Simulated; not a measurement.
## Offsets and T(E) for GaN/AlN

Is the second crystal in GaN/AlN a barrier for electrons, for holes, or both? The lead is GaN zinc blende(001) and the layer set into it AlN zinc blende(001), on a common net of side 3.217 Å (+0.0 % and +3.4 % against typed lattice constants near PBE's). Layer spacings come from each crystal relaxed along the normal on that net, and the joins take bond lengths estimated from both crystals. The first steps treat the bulk crystals alone. PBEsol has lattice constants of its own, so the true strain differs. A measured valence offset exists (0.60 eV, GaN higher) and is compared at the end.

Program: an electronic-structure code. Level of theory: PBEsol DFT, plane waves, PAW files, in the first sound run; inputs show where later runs differ. Results are calculated unless marked as measured.

Report form: the programs' logs are mostly left out.

**1. Starting point**

The structure is cubic, space group F-43m (No. 216). Conventional cell: a = 4.550 Å, b = 4.550 Å, c = 4.550 Å, α = 90.00°, β = 90.00°, γ = 90.00°. Ga has 4 N at 1.97 Å nearest. N has 4 Ga at 1.97 Å nearest. Farther neighbours and most contacts between anions are not listed.

**2. Relaxing along the normal, strain -0.0001, crystal GaN zinc blende(001)**

The crystal is held to the common net and relaxed along the normal.

The input, input.yaml:

```yaml
crystal:
  lattice:
    - [3.217, 0.0, 0.0]
    - [0.0, 3.217, 0.0]
    - [0.0, 0.0, 4.5503324789]
  atoms:
    - { symbol: Ga, position: [0.0, 0.0, 0.0] }
    - { symbol: "N", position: [0.5, 0.0, 0.25] }
    - { symbol: Ga, position: [0.5, 0.5, 0.5] }
    - { symbol: "N", position: [0.0, 0.5, 0.75] }
kpoints:
  mp_grid: { grid: [8, 8, 6] }
scf:
  occupations: { method: fixed }
  max_iter: 120
hamiltonian:
  xc: pbesol
output: {}
relax:
  f_tol: 0.01
  max_steps: 40
  cell: { fix: [a, b, angles] }
```

The run is started by

```sh
$ dft run input.yaml --threads 4 --pin off --max-ram 10240MiB --backend cpu --events-out ev --progress --plain --runs-dir out
```

Wall time 6.3 s (4 threads of Arm Neoverse V2, shared host); peak memory 0.38 GiB; 23 s of CPU time.

Relaxation path:

```tsv
step	energy less that of the first step (eV)	largest force component (eV/Å)	pressure (GPa)	volume (Å³)
1	0.0000	0.0000	-5.99	47.09
2	-0.0207	0.0000	-3.33	46.36
3	-0.0243	0.0000	-1.88	45.98
4*	-0.0214	0.0000	-1.97	45.98
5	-0.0214	0.0000	-1.88	45.96
6*	-0.0214	0.0000	-1.88	45.96
```

Relaxation steps marked * repeat the geometry before them on a plane-wave basis chosen anew for their cell, so energy and pressure can jump there.

The run keeps the 16 symmetry operations that it works with, so distortions that break them were not tested.

```tsv
cell as run	before	after	change
a (Å)	3.217	3.217	+0.0 %
b (Å)	3.217	3.217	+0.0 %
c (Å)	4.550	4.441	-2.4 %
volume (Å³/atom)	11.77	11.49	-2.4 %
```

The relaxed structure:

```xyz
4
Lattice="3.2170 0.0000 0.0000 0.0000 3.2170 0.0000 0.0000 0.0000 4.4411" Properties=species:S:1:pos:R:3 pbc="T T T"
Ga    0.0000    0.0000    0.0000
N     1.6085    0.0000    1.1103
Ga    1.6085    1.6085    2.2206
N     0.0000    1.6085    3.3308
```

Numbers from this step:

* free energy: -8245.6606 eV
* Fermi energy: 9.519 eV
* pressure: -1.885 GPa

The cell shrank by 2.4 % in volume.

**3. The bulk crystal and its band edges, strain -0.0001, crystal GaN zinc blende(001)**

The band edges of this cell are searched, off the mesh as well.

Edit input.yaml of step 2 so:

```diff
@@ -4,3 +4,3 @@
     - [0.0, 3.217, 0.0]
-    - [0.0, 0.0, 4.5503324789]
+    - [0.0, 0.0, 4.4411225673]
   atoms:
@@ -12,2 +12,3 @@
   mp_grid: { grid: [8, 8, 6] }
+  band_path: { path: [VBM, CBM], npoints: 24 }
 scf:
@@ -17,6 +18,7 @@
   xc: pbesol
-output: {}
-relax:
-  f_tol: 0.01
-  max_steps: 40
-  cell: { fix: [a, b, angles] }
+output:
+  eigenvalues: true
+checkpoint:
+  write: GaN.run
+  compress: false
+  write_wavefunctions: false
```

Wall time 3.3 s (4 threads); peak memory 0.37 GiB.

This step gave:

| Item | Value |
| --- | --- |
| gap on the k-mesh | 1.566 eV |
| gap on path | 1.565 eV, by band count; negative where bands overlap |
| edge places on path | 0.001199, 0.007193 1/A along the path |

Electronic bands along the path, in eV, zero at the Fermi level (highest filled level under fixed occupations); v1 is the highest filled band, c1 the lowest empty one:

```tsv
point	v4	v3	v2	v1	c1	c2	c3
VBM	-2.91	-0.11	-0.11	0.00	1.57	3.05	6.20
halfway	-2.91	-0.11	-0.11	0.00	1.57	3.05	6.20
CBM	-2.91	-0.11	-0.11	0.00	1.57	3.05	6.20
```

The searched edges give 1.57 eV, as on the mesh.

**4. Relaxing along the normal, strain 0.034, crystal AlN zinc blende(001)**

System of this step: AlN. Symmetry: I-4m2, No. 119, tetragonal system. The conventional cell has a = 3.217 Å, b = 3.217 Å, c = 4.295 Å, α = 90.00°, β = 90.00°, γ = 90.00°. Nearest to Al lie 4 N at 1.93 Å. N has 4 Al at 1.93 Å nearest. Farther neighbours and most contacts between anions are not listed.

The input, input.yaml:

```yaml
crystal:
  lattice:
    - [3.217, 0.0, 0.0]
    - [0.0, 3.217, 0.0]
    - [0.0, 0.0, 4.2953324789]
  atoms:
    - { symbol: Al, position: [0.0, 0.0, 0.0] }
    - { symbol: "N", position: [0.5, 0.0, 0.25] }
    - { symbol: Al, position: [0.5, 0.5, 0.5] }
    - { symbol: "N", position: [0.0, 0.5, 0.75] }
kpoints:
  mp_grid: { grid: [8, 8, 6] }
scf:
  occupations: { method: fixed }
  max_iter: 120
hamiltonian:
  xc: pbesol
output: {}
relax:
  f_tol: 0.01
  max_steps: 40
  cell: { fix: [a, b, angles] }
```

It took 3.3 s on 4 threads; peak memory 0.34 GiB.

The steps of the relaxation:

```tsv
step	energy less that of the first step (eV)	largest force component (eV/Å)	pressure (GPa)	volume (Å³)
1	0.0000	0.0000	-10.61	44.45
2	-0.0218	0.0000	-8.16	43.77
3	-0.0291	0.0000	-5.91	43.17
4*	-0.0260	0.0000	-6.04	43.17
5	-0.0262	0.0000	-5.86	43.12
6*	-0.0260	0.0000	-5.86	43.12
```

Relaxation steps marked * repeat the geometry before them on a plane-wave basis chosen anew for their cell, so energy and pressure can jump there.

The run keeps the 16 symmetry operations that it works with, so distortions that break them were not tested.

```tsv
conventional cell, symmetrised	before	after	change
a (Å)	3.217	3.217	+0.0 %
b (Å)	3.217	3.217	+0.0 %
c (Å)	4.295	4.167	-3.0 %
volume (Å³/atom)	11.11	10.78	-3.0 %
```

Final coordinates:

```xyz
4
Lattice="3.2170 0.0000 0.0000 0.0000 3.2170 0.0000 0.0000 0.0000 4.1670" Properties=species:S:1:pos:R:3 pbc="T T T"
Al    0.0000    0.0000    0.0000
N     1.6085    0.0000    1.0418
Al    1.6085    1.6085    2.0835
N     0.0000    1.6085    3.1253
```

This step gave:

* free energy: -1811.7317 eV
* Fermi energy: 6.754 eV
* pressure: -5.861 GPa

The cell shrank by 3.0 % in volume.

**5. Band edges, strain 0.034, crystal AlN zinc blende(001)**

The band edges of the next crystal.

Edit input.yaml of step 4 so:

```diff
@@ -4,3 +4,3 @@
     - [0.0, 3.217, 0.0]
-    - [0.0, 0.0, 4.2953324789]
+    - [0.0, 0.0, 4.1670247487]
   atoms:
@@ -12,2 +12,3 @@
   mp_grid: { grid: [8, 8, 6] }
+  band_path: { path: [VBM, CBM], npoints: 24 }
 scf:
@@ -17,6 +18,7 @@
   xc: pbesol
-output: {}
-relax:
-  f_tol: 0.01
-  max_steps: 40
-  cell: { fix: [a, b, angles] }
+output:
+  eigenvalues: true
+checkpoint:
+  write: AlN.run
+  compress: false
+  write_wavefunctions: false
```

Run time: 1.8 s. Hardware: 4 threads; peak memory 0.31 GiB; 6.4 s of CPU time.

Numbers from this step:

| Quantity | Value |
| --- | --- |
| gap on the k-mesh | 2.783 eV |
| gap on path | 2.783 eV, by band count; negative where bands overlap |
| edge places on path | 0, 0 1/A along the path |

Levels at VBM (eV): -4.50, -2.42, -2.42, -0.31, -0.31, 0.00, 2.78, 3.58, 7.15.

The searched edges give 2.78 eV, as on the mesh.

**6. Transmission through the layer, stack GaN 16 / AlN 2, barrier thickness 2.11 Å**

This step: PBEsol DFT, plane waves, PAW files; ballistic transmission by layer matching, the first crystal as both leads.

System of this step: GaN (16) / AlN (2). The cell holds 18 atoms: 9 N, 8 Ga and 1 Al. Cell: a = 3.217 Å, b = 3.217 Å, c = 19.979 Å, α = 85.4°, β = 85.4°, γ = 90.0°. Regions: 0: GaN, 16 atoms (8 N and 8 Ga); 1: AlN, 2 atoms (1 N and 1 Al). The structure's axis is c.

The layer is set into the first crystal, whose middle serves as both leads. T(E) is solved over a window about the lead's gap, at the wavevectors (0, 0).

The input, input.yaml:

```yaml
crystal:
  lattice:
    - [3.217, 0.0, 0.0]
    - [0.0, 3.217, 0.0]
    - [1.6085, 1.6085, 19.8487044043]
  atoms:
    - { symbol: "N", position: [0.5, 0.0, 0.0] }
    - { symbol: Ga, position: [0.4720314077, 0.4720314077, 0.0559371846] }
    - { symbol: "N", position: [-0.0559371846, 0.4440628154, 0.1118743691] }
    - { symbol: Ga, position: [-0.0839057769, -0.0839057769, 0.1678115537] }
    - { symbol: "N", position: [0.3881256309, -0.1118743691, 0.2237487383] }
    - { symbol: Ga, position: [0.3601570386, 0.3601570386, 0.2796859229] }
    - { symbol: "N", position: [-0.1678115537, 0.3321884463, 0.3356231074] }
    - { symbol: Ga, position: [-0.195780146, -0.195780146, 0.391560292] }
    - { symbol: "N", position: [0.2762512617, -0.2237487383, 0.4474974766] }
    - { symbol: Ga, position: [0.2482826694, 0.2482826694, 0.5034346612] }
    - { symbol: "N", position: [-0.2796859229, 0.2203140771, 0.5593718457] }
    - { symbol: Ga, position: [-0.3076545152, -0.3076545152, 0.6153090303] }
    - { symbol: "N", position: [0.1643768926, -0.3356231074, 0.6712462149] }
    - { symbol: Ga, position: [0.1364083003, 0.1364083003, 0.7271833995] }
    - { symbol: "N", position: [-0.391560292, 0.108439708, 0.783120584] }
    - { symbol: Ga, position: [-0.4195288843, -0.4195288843, 0.8390577686] }
    - { symbol: "N", position: [0.053130292, -0.446869708, 0.893739416] }
    - { symbol: Al, position: [0.0268878692, 0.0268878692, 0.9462242616] }
kpoints:
  mp_grid: { grid: [8, 8, 1] }
scf:
  occupations: { method: fixed }
  max_iter: 120
hamiltonian:
  xc: pbesol
output:
  eigenvalues: true
  transmission:
    leads: [[7, 9]]
    kpoints: [[0.0, 0.0]]
    e_range: [-1.5, 3.6]
    de: 0.06
  write_potential: true
  write_density: true
  volumetric_format: npy
```

Run time: 20 s. Hardware: 4 threads; peak memory 0.97 GiB.

A gap read on the k-mesh alone can miss the band edges.

This step gave:

```yaml
free_energy: -33888.4983 eV
fermi_energy: 9.228 eV
gap_on_the_k_mesh: 1.759 eV
potential_step_in_the_lower_lead: 1.3 meV
slowest_decay_in_the_lead_at_its_filling_level: 0.1224 Å⁻¹
```

One spin. The transmission, mean over the listed wavevectors by energy, zero at the highest filled level on the SCF mesh:

energy (eV), transmission, mean over the listed wavevectors and a bar:
```
   -1.380       2.27 ##############################
   -1.200       2.22 #############################
   -1.020       2.17 #############################
   -0.780       2.07 ###########################
   -0.600       1.96 ##########################
   -0.420       1.79 ########################
   -0.180       1.36 ##################
    0.000       0.65 #########
    0.180       0.00 
    0.420       0.00 
    0.600       0.00 
    0.780       0.00 
    1.020       0.00 
    1.200       0.00 
    1.380       0.00 
    1.620       0.00 
    1.800       0.66 #########
    1.980       0.79 ##########
    2.220       0.85 ###########
    2.400       0.87 ###########
    2.580       0.88 ############
    2.640       0.88 ############
    2.820       0.87 ###########
    3.000       0.65 #########
    3.180       1.32 ##################
    3.420       1.76 #######################
    3.600       1.84 ########################
```

Lower lead, k parallel (0, 0); values up to 1.5 1/Å, a degenerate pair printed once or twice; energies at which all values exceed this have no row. The Im kz of the slowest decaying states by energy, zero at the highest filled level on the SCF mesh:

```tsv
energy (eV)	decay 1 (Å⁻¹)	decay 2 (Å⁻¹)	decay 3 (Å⁻¹)	decay 4 (Å⁻¹)
-1.380	0.892	-	-	-
-1.200	0.871	-	-	-
-1.020	0.850	-	-	-
-0.780	0.821	-	-	-
-0.600	0.800	-	-	-
-0.420	0.779	-	-	-
-0.180	0.751	-	-	-
0.000	0.0784	0.0785	0.730	-
0.180	0.0604	0.214	0.214	0.708
0.420	0.102	0.308	0.308	0.679
0.600	0.116	0.359	0.359	0.656
0.780	0.122	0.401	0.401	0.633
1.020	0.120	0.447	0.447	0.601
1.200	0.110	0.477	0.477	0.576
1.380	0.0918	0.503	0.503	0.549
1.620	0.0319	0.512	0.533	0.533
1.800	0.482	0.554	0.554	1.28
1.980	0.450	0.572	0.572	1.25
2.220	0.403	0.594	0.594	1.21
2.400	0.363	0.608	0.608	1.17
2.580	0.317	0.622	0.622	1.14
2.820	0.241	0.637	0.637	1.10
3.000	0.159	0.648	0.648	1.07
3.180	0.658	0.658	1.04	1.50
3.420	0.669	0.669	0.999	1.48
3.600	0.676	0.676	0.967	1.46
```

Lower lead, k parallel (0, 0). Table of Re kz of states that move upwards by energy, zero at the highest filled level on the SCF mesh:

```tsv
energy (eV)	channel 1 (Å⁻¹)	channel 2 (Å⁻¹)	channel 3 (Å⁻¹)
-1.50	-0.685	-0.685	-0.364
-1.38	-0.646	-0.646	-0.343
-1.20	-0.588	-0.588	-0.310
-1.08	-0.549	-0.549	-0.288
-0.96	-0.510	-0.510	-0.266
-0.84	-0.470	-0.470	-0.243
-0.66	-0.406	-0.406	-0.210
-0.54	-0.361	-0.361	-0.186
-0.42	-0.312	-0.312	-0.162
-0.24	-0.226	-0.226	-0.124
-0.12	-0.148	-0.148	-0.0944
0.00	-0.0576	-	-
0.18	-	-	-
0.30	-	-	-
0.42	-	-	-
0.54	-	-	-
0.72	-	-	-
0.84	-	-	-
0.96	-	-	-
1.14	-	-	-
1.26	-	-	-
1.38	-	-	-
1.56	-	-	-
1.68	0.0356	-	-
1.80	0.0797	-	-
1.92	0.110	-	-
2.10	0.149	-	-
2.22	0.172	-	-
2.34	0.195	-	-
2.52	0.228	-	-
2.64	0.250	-	-
2.76	0.271	-	-
2.94	0.303	-	-
3.06	0.324	-	-
3.18	-1.32	0.346	-
3.30	-1.24	0.367	-
3.48	-1.15	0.401	-
3.60	-1.11	0.424	-
```

At the listed wavevectors the lead's channels close after +0.06 eV and open again at +1.68 eV (grid energies). Its valence band reaches above the zero since the cell's top filled level lies under the lead's edge, as confinement in a finite cell can make it. At +1.88 eV, 0.2 eV over the upper of these grid energies, the mean transmission is 0.74, and at -0.14 eV it is 1.2. In the worse lead the potential repeats within 1.3 meV, which the program lets pass.

**7. Transmission through the layer, stack GaN 16 / AlN 4, barrier thickness 4.19 Å**

System of this step: GaN (16) / AlN (4). The cell holds 20 atoms: 10 N, 8 Ga and 2 Al. Its edges and angles: a = 3.217 Å, b = 3.217 Å, c = 21.932 Å, α = 90.0°, β = 90.0°, γ = 90.0°. Regions: 0: GaN, 16 atoms (8 N and 8 Ga); 1: AlN, 4 atoms (2 N and 2 Al). The structure's axis is c.

A thicker layer on the same net, with the same lead.

The input, input.yaml:

```yaml
crystal:
  lattice:
    - [3.217, 0.0, 0.0]
    - [0.0, 3.217, 0.0]
    - [0.0, 0.0, 21.9322167786]
  atoms:
    - { symbol: "N", position: [0.5, 0.0, 0.0] }
    - { symbol: Ga, position: [0.5, 0.5, 0.050623275] }
    - { symbol: "N", position: [0.0, 0.5, 0.10124655] }
    - { symbol: Ga, position: [0.0, 0.0, 0.1518698251] }
    - { symbol: "N", position: [0.5, 0.0, 0.2024931001] }
    - { symbol: Ga, position: [0.5, 0.5, 0.2531163751] }
    - { symbol: "N", position: [0.0, 0.5, 0.3037396501] }
    - { symbol: Ga, position: [0.0, 0.0, 0.3543629252] }
    - { symbol: "N", position: [0.5, 0.0, 0.4049862002] }
    - { symbol: Ga, position: [0.5, 0.5, 0.4556094752] }
    - { symbol: "N", position: [0.0, 0.5, 0.5062327502] }
    - { symbol: Ga, position: [0.0, 0.0, 0.5568560252] }
    - { symbol: "N", position: [0.5, 0.0, 0.6074793003] }
    - { symbol: Ga, position: [0.5, 0.5, 0.6581025753] }
    - { symbol: "N", position: [0.0, 0.5, 0.7087258503] }
    - { symbol: Ga, position: [0.0, 0.0, 0.7593491253] }
    - { symbol: "N", position: [0.5, 0.0, 0.8088361364] }
    - { symbol: Al, position: [0.5, 0.5, 0.8563350371] }
    - { symbol: "N", position: [0.0, 0.5, 0.9038339378] }
    - { symbol: Al, position: [0.0, 0.0, 0.9513328385] }
kpoints:
  mp_grid: { grid: [8, 8, 1] }
scf:
  occupations: { method: fixed }
  max_iter: 120
hamiltonian:
  xc: pbesol
output:
  eigenvalues: true
  transmission:
    leads: [[7, 9]]
    kpoints: [[0.0, 0.0]]
    e_range: [-1.5, 3.6]
    de: 0.06
  write_potential: true
  write_density: true
  volumetric_format: npy
  elf: true
```

Run time: 18 s. Hardware: 4 threads; peak memory 0.97 GiB; 71 s of CPU time.

Numbers from this step:

```yaml
free_energy: -34794.3666 eV
fermi_energy: 9.025 eV
gap_on_the_k_mesh: 1.857 eV
potential_step_in_the_lower_lead: 1.5 meV
```

One spin. The transmission, mean over the listed wavevectors by energy, zero at the highest filled level on the SCF mesh:

```tsv
energy (eV)	transmission, mean over the listed wavevectors
-1.50	2.13
-1.32	1.84
-1.14	1.58
-0.96	1.35
-0.78	1.16
-0.60	0.995
-0.42	0.852
-0.24	0.712
-0.12	0.603
0.00	0.435
0.06	0.297
0.24	0
0.42	0
0.60	0
0.78	0
0.96	0
1.14	0
1.32	0
1.50	0
1.68	0.00300
1.86	0.327
2.04	0.469
2.22	0.554
2.34	0.596
2.52	0.646
2.70	0.687
2.88	0.726
3.06	0.750
3.24	1.12
3.42	1.51
3.60	1.66
```

Valence density in the ca plane at fractional y = 0.000, with atoms of N and Ga and Al within 0.2 Å of it. It is the smooth field of the valence electrons, not physical close to the nuclei.

Ten steps, logarithmic in the rise over the least value, from '0' (0 e/Å³) to '9' (36 e/Å³), each cell a mean:
```
00000002686210000002587310000001487410000001
21000001232221000000232221000000133221100000
43100000012343200000012343210000011343210000
54210000012454210000002454310000001355310000
43200000012444210000002444310000001344310000
32100000112232100000112232100000012232100000
10000001454210000001354211000001255311000000
00000003797200000002698310000001599510000001
```
Columns run along c (16.0 Å, from fractional 0.00 to 0.73 of the cell), rows up along a (3.2 Å). Atoms in or near the plane, at fractional coordinates: N at (0.00, 0.50), Ga at (0.15, 0.00), N at (0.20, 0.50), Ga at (0.35, 0.00), N at (0.40, 0.50), Ga at (0.56, 0.00), N at (0.61, 0.50).

ELF in the ca plane at fractional y = 0.000, with atoms of N and Ga and Al within 0.2 Å of it. It is the smooth field of the valence electrons, not physical close to the nuclei.

Values, 5 rows by 16 columns, each cell a mean:
```
0.07 0.15 0.18 0.29 0.05 0.16 0.11 0.33 0.11 0.10 0.13 0.23 0.22 0.08 0.08 0.37
0.07 0.16 0.59 0.68 0.20 0.10 0.38 0.71 0.44 0.07 0.21 0.65 0.64 0.15 0.20 0.80
0.10 0.14 0.66 0.52 0.31 0.06 0.50 0.47 0.58 0.06 0.24 0.57 0.64 0.23 0.23 0.70
0.07 0.17 0.47 0.64 0.14 0.12 0.29 0.68 0.34 0.07 0.20 0.56 0.56 0.11 0.16 0.77
0.07 0.14 0.14 0.18 0.04 0.16 0.08 0.22 0.06 0.11 0.13 0.16 0.13 0.08 0.07 0.20
```
Columns run along c (16.0 Å, from fractional 0.27 to 1.00 of the cell), rows up along a (3.2 Å). Atoms in or near the plane, at fractional coordinates: Ga at (0.35, 0.00), N at (0.40, 0.50), Ga at (0.56, 0.00), N at (0.61, 0.50), Ga at (0.76, 0.00), N at (0.81, 0.50), Al at (0.95, 0.00).

Electrostatic potential energy in the ca plane at fractional y = 0.000, with atoms of N and Ga and Al within 0.2 Å of it. With pseudopotentials it is smooth inside the atoms' cores, unlike the true potential.

Ten even steps from '0' (-42 eV) to '9' (13 eV), each cell a mean:
```
99965555899999975555899999975555899999867766
99986567899999986567899999986557899999976668
99998886358999998886348999998886348999998884
99999982006999999982005999999983005999999960
99999983017999999984016999999984016999999971
99987777679999998777679999998777679999987777
99975556899999975556899999975556899999866667
99865555899999965555799999975555799999867876
```
Columns run along c (16.0 Å, from fractional 0.27 to 1.00 of the cell; values clipped at the 3rd and 97th percentile), rows up along a (3.2 Å). Atoms in or near the plane, at fractional coordinates: Ga at (0.35, 0.00), N at (0.40, 0.50), Ga at (0.56, 0.00), N at (0.61, 0.50), Ga at (0.76, 0.00), N at (0.81, 0.50), Al at (0.95, 0.00).

At the listed wavevectors the lead's channels close after +0.06 eV and open again at +1.68 eV (grid energies). At +1.88 eV, 0.2 eV over the upper of these grid energies, the mean transmission is 0.35, and at -0.14 eV it is 0.62. In the worse lead the potential repeats within 1.5 meV, which the program lets pass.

[end of part 1 of 3]

[Logs are printed without paths, hosts, clocks, repeated set-up lines and the standing remarks that a program may print on its own settings, such as how far it seeks lower states.]

[Hosts, paths, dates, database ids (printed as entryN), source tags and the programs' standing remarks are cut or masked in the printed files.]
